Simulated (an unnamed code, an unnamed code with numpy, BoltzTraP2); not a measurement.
# Sr2SO (invented, alpha-NaFeO2 type): deformation potentials from strained cells

Aim: how do the band edges of Sr2SO (invented, alpha-NaFeO2 type) move and split under small strains? The cell was relaxed beforehand at this level; its volume lies 1.5 % over that of the starting entry.

Method: DFT PBE, scalar-relativistic, plane waves, PAW, in the unnamed code.

Most raw output is cut from this account.

### Step 1. Set-up

It takes space group R-3m (No. 166, trigonal). Conventional cell: a = 3.959 Å, b = 3.959 Å, c = 19.694 Å, α = 90.00°, β = 90.00°, γ = 120.00°. Nearest to O lie 6 Sr at 2.70 Å. S has 6 Sr at 2.94 Å nearest. Nearest to Sr lie 3 O at 2.70 Å and 3 S at 2.94 Å. Farther neighbours and most contacts between anions are not listed.

### Step 2. Tight relaxation

The runs that follow take small differences, which need a base closer to rest than an ordinary relaxation gives.

input.yaml

```yaml
crystal:
  lattice:
    - [1.9794680156, 1.1428463917, 6.564552342]
    - [-1.9794680156, 1.1428463917, 6.564552342]
    - [0.0, -2.2856927833, 6.564552342]
  atoms:
    - { symbol: O, position: [1.0, 0.0, 0.0] }
    - { symbol: S, position: [0.5, 0.5, 0.5] }
    - { symbol: Sr, position: [0.2603313032, 0.2603313032, 0.2603313032] }
    - { symbol: Sr, position: [0.7396686968, 0.7396686968, 0.7396686968] }
kpoints:
  mp_grid: { grid: [9, 9, 9] }
hamiltonian:
  xc: pbe
scf:
  occupations: { method: fixed }
output:
  forces: true
  stress: true
  eigenvalues: true
relax:
  adjacent_minimum: "off"
  f_tol: 0.001
  max_steps: 60
  cell: { stress_tol: 0.01 }
```

On the command line:

```bash
$ dft run input.yaml --threads 2 --pin off --max-ram 5120MiB --backend cpu --events-out ev --progress --plain --runs-dir out
```

Run time: 7.8 s. Hardware: 2 threads of Arm Neoverse V2, shared host; peak memory 0.43 GiB.

Little changed from the start: no atom moved by 0.005 Å and no cell edge by 0.1 %.

This step gave:

| Quantity | Value |
| --- | --- |
| free energy | -8564.8262 eV |
| pressure | -0.002578 GPa |
| energy per atom | -2141.2065 eV |
| volume per atom | 22.28 Å³ |
| VBM k | 0, 0, 0 |
| CBM k | 0.1111, -0.4444, -0.4444 |
| gap on the ground-state mesh | 2.516 eV |
| direct gap on the ground-state mesh | 2.940 eV |

### Step 3. Effective masses

Central differences along 13 directions give the curvature at each extremum. Two step lengths are used, which the caption names.

input.yaml, the sections that differ from step 2:

```yaml
scf:
  occupations: { method: gaussian, width: 0.01 }
  n_extra_bands: 10
output:
  eigenvalues: true
  eigenstates:
    kpoints:
      - [0.0, -0.5, -0.5]
      - [0.002520337, -0.502520337, -0.5]
      - [0.001455117, -0.498544883, -0.502910234]
      - [0.008358248, -0.491641752, -0.491641752]
      - [0.002811071, -0.500753224, -0.502057847]
      - [0.000753224, -0.502811071, -0.497942153]
      - [0.007692321, -0.495871974, -0.494089826]
      - [-0.004128026, -0.507692321, -0.505910174]
      [... 151 more points cut here ...]
checkpoint:
  read: start.run
  write: ck
  compress: false
  write_wavefunctions: false
  write_every: 100000
# crystal, kpoints, hamiltonian: as in step 2
# relax: removed
```

The job ended after 9 s (2 threads; peak memory 0.42 GiB).

This step gave:

- energy per atom: -2141.2066 eV
- gap: 2.472 eV
- least direct gap at the extrema: 2.902 eV

Principal masses from central differences at 0.008 and 0.03 1/Å; none where several bands meet, where no mass tensor could be fitted or where the gap at the point is too small for a parabola. Band extrema:

```csv
band,point,k1,k2,k3,valleys in the zone,degeneracy,E - E_VBM (eV),direct gap there (eV),m1 (m_e),m2 (m_e),m3 (m_e),DOS mass of one valley (m_e),conductivity mass (m_e),non-parabolicity (1/eV)
conduction,F,0,-0.5,-0.5,3,1,2.472,2.902,0.334,0.379,1.33,0.553,0.47,-
conduction,Γ,0,0,0,1,1,3.033,3.033,0.295,0.367,0.367,0.342,0.34,-
valence,Γ,0,0,0,1,2,0,3.033,-,-,-,-,-,-
```

The refined gap is 2.472 eV, 44 meV under the value on the ground-state mesh, which misses an extremum.

### Step 4. Strained cell: uniform, +0.5 %

Uniform scaling of the cell gives the volume potentials and the stiffness against it.

The cell differs from the one that the last finished run ended in (a 6.951 → 6.986 Å, b 6.951 → 6.986 Å, c 6.951 → 6.986 Å).

input.yaml

```yaml
crystal:
  lattice:
    - [1.9893653557, 1.1485606236, 6.5973751037]
    - [-1.9893653557, 1.1485606236, 6.5973751037]
    - [0.0, -2.2971212472, 6.5973751037]
  atoms:
    - { symbol: O, position: [1.0, 0.0, 0.0] }
    - { symbol: S, position: [0.5, 0.5, 0.5] }
    - { symbol: Sr, position: [0.2603313032, 0.2603313032, 0.2603313032] }
    - { symbol: Sr, position: [0.7396686968, 0.7396686968, 0.7396686968] }
kpoints:
  mp_grid: { grid: [6, 6, 6] }
hamiltonian:
  xc: pbe
scf:
  occupations: { method: gaussian, width: 0.01 }
  n_extra_bands: 8
output:
  forces: true
  stress: true
  eigenvalues: true
  eigenstates:
    kpoints:
      - [0.0, 0.5, 0.5]
      - [0.5, 0.0, 0.5]
      - [0.5, 0.5, 0.0]
      - [0.0, 0.0, 0.0]
      - [0.0, 0.0, 0.0]
  write_potential: true
  volumetric_format: npy
relax:
  adjacent_minimum: "off"
  f_tol: 0.002
  max_steps: 30
```

Run time: 5.5 s. Hardware: 2 threads; peak memory 0.38 GiB.

No atom moved by 0.005 Å in the relaxation.

From the run's Fermi level; bands 1 to 16 are filled. Levels at the listed points:

```csv
k1,k2,k3,band 14 (eV),band 15 (eV),band 16 (eV),band 17 (eV),band 18 (eV),band 19 (eV)
0,0.5,0.5,-2.451,-1.925,-1.677,1.25,4.489,4.569
0.5,0,0.5,-2.451,-1.925,-1.677,1.25,4.489,4.569
0.5,0.5,0,-2.451,-1.925,-1.677,1.25,4.489,4.569
0,0,0,-1.636,-1.25,-1.25,1.714,3.443,3.559
0,0,0,-1.636,-1.25,-1.25,1.714,3.443,3.559
```

The pressure is -0.88 GPa.

### Step 5. Strained cell: uniform, -0.5 %

The opposite sign, so that central differences cancel the even orders.

The cell differs from the one that the last finished run ended in (a 6.986 → 6.916 Å, b 6.986 → 6.916 Å, c 6.986 → 6.916 Å).

input.yaml, as its differences from that of step 4:

```diff
@@ -2,5 +2,5 @@
   lattice:
-    - [1.9893653557, 1.1485606236, 6.5973751037]
-    - [-1.9893653557, 1.1485606236, 6.5973751037]
-    - [0.0, -2.2971212472, 6.5973751037]
+    - [1.9695706755, 1.1371321597, 6.5317295803]
+    - [-1.9695706755, 1.1371321597, 6.5317295803]
+    - [0.0, -2.2742643194, 6.5317295803]
   atoms:
```

It took 5.3 s on 2 threads; peak memory 0.37 GiB; 10 s of CPU time.

No atom moved by 0.005 Å in the relaxation.

From the run's Fermi level; bands 1 to 16 are filled. Levels at the listed points:

```csv
k1,k2,k3,band 14 (eV),band 15 (eV),band 16 (eV),band 17 (eV),band 18 (eV),band 19 (eV)
0,0.5,0.5,-2.476,-1.924,-1.654,1.22,4.609,4.718
0.5,0,0.5,-2.476,-1.924,-1.654,1.22,4.609,4.718
0.5,0.5,0,-2.476,-1.924,-1.654,1.22,4.609,4.718
0,0,0,-1.64,-1.22,-1.22,1.882,3.492,3.592
0,0,0,-1.64,-1.22,-1.22,1.882,3.492,3.592
```

The pressure is 0.95 GPa.

### Step 6. Strained cell: along x, +0.5 %

A stretch along x gives the potentials and stresses for that axis.

input.yaml, as its differences from that of step 5:

```diff
@@ -2,5 +2,5 @@
   lattice:
-    - [1.9695706755, 1.1371321597, 6.5317295803]
-    - [-1.9695706755, 1.1371321597, 6.5317295803]
-    - [0.0, -2.2742643194, 6.5317295803]
+    - [1.9893653557, 1.1428463917, 6.564552342]
+    - [-1.9893653557, 1.1428463917, 6.564552342]
+    - [0.0, -2.2856927833, 6.564552342]
   atoms:
```

Elapsed: 10 s, on 2 threads; peak memory 0.42 GiB; 20 s of CPU time.

The steps of the relaxation:

```csv
step,energy less that of the first step (eV),largest force component (eV/Å)
1,0.0000,0.0163
2,0.0000,0.0335
3,-0.0001,0.0007
```

The run keeps the 4 symmetry operations that it works with, so distortions that break them were not tested.

Final coordinates:

```cif
data_structure
_symmetry_space_group_name_H-M 'P 1'
_symmetry_Int_Tables_number 1
_cell_length_a 6.9539
_cell_length_b 6.9539
_cell_length_c 6.9511
_cell_angle_alpha 33.126
_cell_angle_beta 33.126
_cell_angle_gamma 33.247
_cell_volume 89.55
loop_
_atom_site_label
_atom_site_type_symbol
_atom_site_fract_x
_atom_site_fract_y
_atom_site_fract_z
_atom_site_occupancy
O1 O 0.00000 0.00000 0.00000 1
S2 S 0.50000 0.50000 0.50000 1
Sr3 Sr 0.25948 0.25948 0.26191 1
Sr4 Sr 0.74052 0.74052 0.73809 1
```

From the run's Fermi level; bands 1 to 16 are filled. Levels at the listed points:

```csv
k1,k2,k3,band 14 (eV),band 15 (eV),band 16 (eV),band 17 (eV),band 18 (eV),band 19 (eV)
0,0.5,0.5,-2.454,-1.922,-1.666,1.246,4.528,4.62
0.5,0,0.5,-2.454,-1.922,-1.666,1.246,4.528,4.62
0.5,0.5,0,-2.45,-1.915,-1.691,1.235,4.543,4.622
0,0,0,-1.63,-1.258,-1.235,1.777,3.464,3.543
0,0,0,-1.63,-1.258,-1.235,1.777,3.464,3.543
```

From the first step to the last the energy fell by 0.000 eV, and the largest move was 0.006 Å (Sr3 and 1 other atom alike).

### Step 7. Strained cell: along x, -0.5 %

The same strain reversed: the difference of the two runs gives the linear term.

input.yaml, as its differences from that of step 6:

```diff
@@ -2,4 +2,4 @@
   lattice:
-    - [1.9893653557, 1.1428463917, 6.564552342]
-    - [-1.9893653557, 1.1428463917, 6.564552342]
+    - [1.9695706755, 1.1428463917, 6.564552342]
+    - [-1.9695706755, 1.1428463917, 6.564552342]
     - [0.0, -2.2856927833, 6.564552342]
```

Wall time 13 s (2 threads); peak memory 0.42 GiB; 26 s of CPU time.

Step by step:

```csv
step,energy less that of the first step (eV),largest force component (eV/Å)
1,0.0000,0.0163
2,0.0000,0.0242
3,-0.0001,0.0045
4,-0.0001,0.0000
```

Forces are held to the 4 operations that the run works with; a distortion that breaks them can't arise in this run.

The relaxed structure:

```xyz
4
Lattice="1.9696 1.1428 6.5646 -1.9696 1.1428 6.5646 0.0000 -2.2857 6.5646" Properties=species:S:1:pos:R:3 pbc="T T T"
O     1.9696    1.1428    6.5646
S     0.0000    0.0000    9.8468
Sr    0.0000    0.0055    5.1274
Sr    0.0000   -0.0055   14.5663
```

From the run's Fermi level; bands 1 to 16 are filled. Levels at the listed points:

```csv
k1,k2,k3,band 14 (eV),band 15 (eV),band 16 (eV),band 17 (eV),band 18 (eV),band 19 (eV)
0,0.5,0.5,-2.481,-1.934,-1.672,1.219,4.562,4.66
0.5,0,0.5,-2.481,-1.934,-1.672,1.219,4.562,4.66
0.5,0.5,0,-2.486,-1.94,-1.646,1.23,4.548,4.659
0,0,0,-1.652,-1.243,-1.219,1.81,3.462,3.562
0,0,0,-1.652,-1.243,-1.219,1.81,3.462,3.562
```

### Step 8. Strained cell: along z, +0.5 %

A stretch along z gives the potentials and stresses for that axis.

The cell differs from the one that the last finished run ended in (a 6.948 → 6.982 Å, b 6.948 → 6.982 Å, c 6.951 → 6.982 Å).

input.yaml, as its differences from that of step 7:

```diff
@@ -2,5 +2,5 @@
   lattice:
-    - [1.9695706755, 1.1428463917, 6.564552342]
-    - [-1.9695706755, 1.1428463917, 6.564552342]
-    - [0.0, -2.2856927833, 6.564552342]
+    - [1.9794680156, 1.1428463917, 6.5973751037]
+    - [-1.9794680156, 1.1428463917, 6.5973751037]
+    - [0.0, -2.2856927833, 6.5973751037]
   atoms:
```

It took 5.6 s on 2 threads; peak memory 0.37 GiB; 11 s of CPU time.

From the run's Fermi level; bands 1 to 16 are filled. Levels at the listed points:

```csv
k1,k2,k3,band 14 (eV),band 15 (eV),band 16 (eV),band 17 (eV),band 18 (eV),band 19 (eV)
0,0.5,0.5,-2.48,-1.939,-1.664,1.233,4.515,4.609
0.5,0,0.5,-2.48,-1.939,-1.664,1.233,4.515,4.609
0.5,0.5,0,-2.48,-1.939,-1.664,1.233,4.515,4.609
0,0,0,-1.657,-1.233,-1.233,1.749,3.442,3.58
0,0,0,-1.657,-1.233,-1.233,1.749,3.442,3.58
```

### Step 9. Strained cell: along z, -0.5 %

The cell differs from the one that the last finished run ended in (a 6.982 → 6.920 Å, b 6.982 → 6.920 Å, c 6.982 → 6.920 Å, α 32.9 → 33.2°, β 32.9 → 33.2°, γ 32.9 → 33.2°).

input.yaml, as its differences from that of step 8:

```diff
@@ -2,5 +2,5 @@
   lattice:
-    - [1.9794680156, 1.1428463917, 6.5973751037]
-    - [-1.9794680156, 1.1428463917, 6.5973751037]
-    - [0.0, -2.2856927833, 6.5973751037]
+    - [1.9794680156, 1.1428463917, 6.5317295803]
+    - [-1.9794680156, 1.1428463917, 6.5317295803]
+    - [0.0, -2.2856927833, 6.5317295803]
   atoms:
```

Wall time 5.6 s (2 threads); peak memory 0.37 GiB; 11 s of CPU time.

From the run's Fermi level; bands 1 to 16 are filled. Levels at the listed points:

```csv
k1,k2,k3,band 14 (eV),band 15 (eV),band 16 (eV),band 17 (eV),band 18 (eV),band 19 (eV)
0,0.5,0.5,-2.449,-1.91,-1.667,1.238,4.581,4.678
0.5,0,0.5,-2.449,-1.91,-1.667,1.238,4.581,4.678
0.5,0.5,0,-2.449,-1.91,-1.667,1.238,4.581,4.678
0,0,0,-1.619,-1.238,-1.238,1.846,3.491,3.57
0,0,0,-1.619,-1.238,-1.238,1.846,3.491,3.57
```

### Step 10. Deformation potentials

Levels of different cells share no zero. Differences between bands need none; single edges are taken against a deep semicore band.

This step: DFT PBE, scalar-relativistic, plane waves, PAW (unnamed code with numpy post-processing).

Numbers from this step:

```
modulus for uniform scaling (Voigt)     : 61 GPa
conduction volume potential             : 4.686 eV, from the deepest semicore band
valence volume potential                : 2.698 eV, from the deepest semicore band
longitudinal constants                  : 100.4, 100.4, 113.5 GPa, along x, y and z of the run's Cartesian frame, ions relaxed
effective acoustic potentials           : 4.76, 4.45 eV, electrons and holes, as the scattering model takes them: the volume part, with a shear part where a uniaxial potential or b and d were obtained; below cubic symmetry the r.m.s. over the strain directions that were run, each counted once
bulk modulus                            : 60.9 GPa
volume deformation potential of the gap : 1.988 eV, dE_gap/dlnV
pressure coefficient of the gap         : -33.6 meV/GPa
```

Central differences at +-0.005; hydro per unit volume strain; mean over a degenerate set; potential at the nuclei: smooth potential under a Gaussian of 0.2 Å, mean over atoms; neither reference gives absolute potentials. Deformation, by row:

```csv
strain,band,point,kx (Å⁻¹),ky (Å⁻¹),kz (Å⁻¹),"dE/d(strain), from the electrostatic potential at the nuclei (eV)",the same from the deepest semicore band (eV),lowest branch less the mean (eV),highest branch less the mean (eV)
hydro,conduction,F,0.794,0.458,-0.319,-,4.686,-,-
hydro,conduction,Γ,0,0,0,-,-1.92,-,-
hydro,valence,Γ,0,0,0,-,2.698,0,0
xx,conduction,F,0.794,0.458,-0.319,-,5.353,-,-
xx,conduction,F,0,-0.916,-0.319,-,3.185,-,-
xx,conduction,Γ,0,0,0,-,-0.653,-,-
xx,valence,Γ,0,0,0,-,1.148,-2.286,2.286
zz,conduction,F,0.794,0.458,-0.319,-,4.78,-,-
zz,conduction,Γ,0,0,0,-,-4.453,-,-
zz,valence,Γ,0,0,0,-,5.748,0,0
```

One per cent more volume, by uniform scaling, moves the gap of 2.47 eV by +20 meV.

### Step 11. Results

| Item | Value |
| --- | --- |
| modulus for uniform scaling (Voigt) | 61 GPa |
| conduction volume potential | 4.686 eV, from the deepest semicore band |
| valence volume potential | 2.698 eV, from the deepest semicore band |
| longitudinal constants | 100.4, 100.4, 113.5 GPa, along x, y and z of the run's Cartesian frame, ions relaxed |
| effective acoustic potentials | 4.76, 4.45 eV, electrons and holes, as the scattering model takes them: the volume part, with a shear part where a uniaxial potential or b and d were obtained; below cubic symmetry the r.m.s. over the strain directions that were run, each counted once |
| bulk modulus | 60.9 GPa |
| volume deformation potential of the gap | 1.988 eV, dE_gap/dlnV |
| pressure coefficient of the gap | -33.6 meV/GPa |

**Reading.** The gap changes by 1.99 eV per unit of uniform volume strain, and by -34 meV per GPa of hydrostatic pressure. Uniform shrinking of the cell narrows the gap. Differences between bands need no reference. Shifts of a single edge depend on the reference, and the one used here is not absolute. Spin–orbit coupling is left out, which can shift and split bands of the heavier elements. The structure was built on a prototype and is not known to exist; its stability against other structures was not tested.

[Launcher and loader lines and one remark on files are left out of these logs.]

[Logs are printed without paths, hosts, clocks, repeated set-up lines and the standing remarks that a program may print on its own settings, such as how far it seeks lower states.]

[Hosts, paths, dates, database ids (printed as entryN), source tags and the programs' standing remarks are cut or masked in the printed files.]
